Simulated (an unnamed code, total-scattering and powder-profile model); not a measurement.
# Reading a pair distribution function

The sample is crystalline Cd3Cu. G(r) = 4πr[ρ(r) − ρ₀] is calculated in real space: each pair gives a Gaussian of variance (Ui + Uj)(1 − δ₂/r² + Qbroad²r²) and weight bi bj/⟨b⟩², damped by exp(−(Qdamp r)²/2) and cut at Qmax. Settings: X-ray weights (bi = Z), Uiso Cd 0.0044, Cu 0.004 Å², Qmax 25 Å⁻¹, Qdamp 0.01 Å⁻¹, Qbroad 0.017 Å⁻¹, δ₂ 1 Å², r up to 8.0 Å.

r in Å, G in Å⁻²: 0.90 -0.6, 1.00 -0.7, 1.10 -0.7, 1.20 -0.8, 1.30 -0.9, 1.40 -0.9, 1.50 -1.0, 1.60 -1.0, 1.70 -1.1, 1.80 -1.2, 1.90 -1.3, 2.00 -1.3, 2.10 -1.3, 2.20 -1.5, 2.30 -1.4, 2.40 -1.6, 2.50 -1.7, 2.60 -1.6, 2.70 -1.4, 2.80 3.6, 2.90 9.8, 3.00 6.2, 3.10 -0.9, 3.20 -0.6, 3.30 3.8, 3.40 4.9, 3.50 0.6, 3.60 -2.5, 3.70 -2.1, 3.80 -2.6, 3.90 -2.6, 4.00 -2.5, 4.10 -2.9, 4.20 -2.5, 4.30 -3.0, 4.40 -2.9, 4.50 -2.7, 4.60 -0.8, 4.70 6.1, 4.80 7.2, 4.90 0.5, 5.00 -2.8, 5.10 -3.5, 5.20 -3.3, 5.30 -3.3, 5.40 -1.3, 5.50 8.8, 5.60 14.2, 5.70 7.2, 5.80 2.4, 5.90 0.9, 6.00 -2.9, 6.10 -4.0, 6.20 -3.8, 6.30 -4.4, 6.40 -4.0, 6.50 -4.2, 6.60 -3.0, 6.70 -0.6, 6.80 -1.5, 6.90 -3.7, 7.00 -4.4, 7.10 -4.4, 7.20 0.2, 7.30 8.0, 7.40 11.8, 7.50 10.7, 7.60 5.4, 7.70 -2.3, 7.80 -5.3, 7.90 -4.7, 8.00 -5.3

Q: Which pairs make the first peaks, at what distances and how many?

| maximum (Å) | G (Å⁻²) | heaviest pairs near it |
| --- | --- | --- |
| 2.92 | 10.0 | Cd–Cd 2.916 Å, 5.3 per Cd on average; Cd–Cu 2.916 Å, 2.7 per Cd on average |
| 3.37 | 5.2 | Cd–Cd 3.368 Å, 4 per Cd on average; Cd–Cu 3.368 Å, 2 per Cd on average |

Weights bi bj/⟨b⟩² an atom pair: Cd–Cd 1.23, Cd–Cu 0.74, Cu–Cu 0.45.

Below the shortest distance G follows −4πρ₀r with ρ₀ = 0.0524 Å⁻³, a slope of -0.658 Å⁻³. The cut at Qmax adds ripples of period 2π/Qmax = 0.25 Å.

The structure:

Space group Fm-3m (no. 225), a = 6.7350 Å.

| site | atom | x | y | z |
| --- | --- | --- | --- | --- |
| 4b | Cd | 1/2 | 0 | 0 |
| 8c | Cd | 1/4 | 1/4 | 3/4 |
| 4a | Cu | 0 | 0 | 0 |

A made-up structure: cell and coordinates come from a PBE relaxation of a made-up starting structure.

The run (unnamed code, cell relaxation, PBE, spin-polarised, Cd3Cu, 4 atoms, k-mesh 7×7×7, cutoff 420 eV) took 7.3 s on 4 threads of Arm Neoverse V2, shared host.

[A formula made up here can match a known compound.]
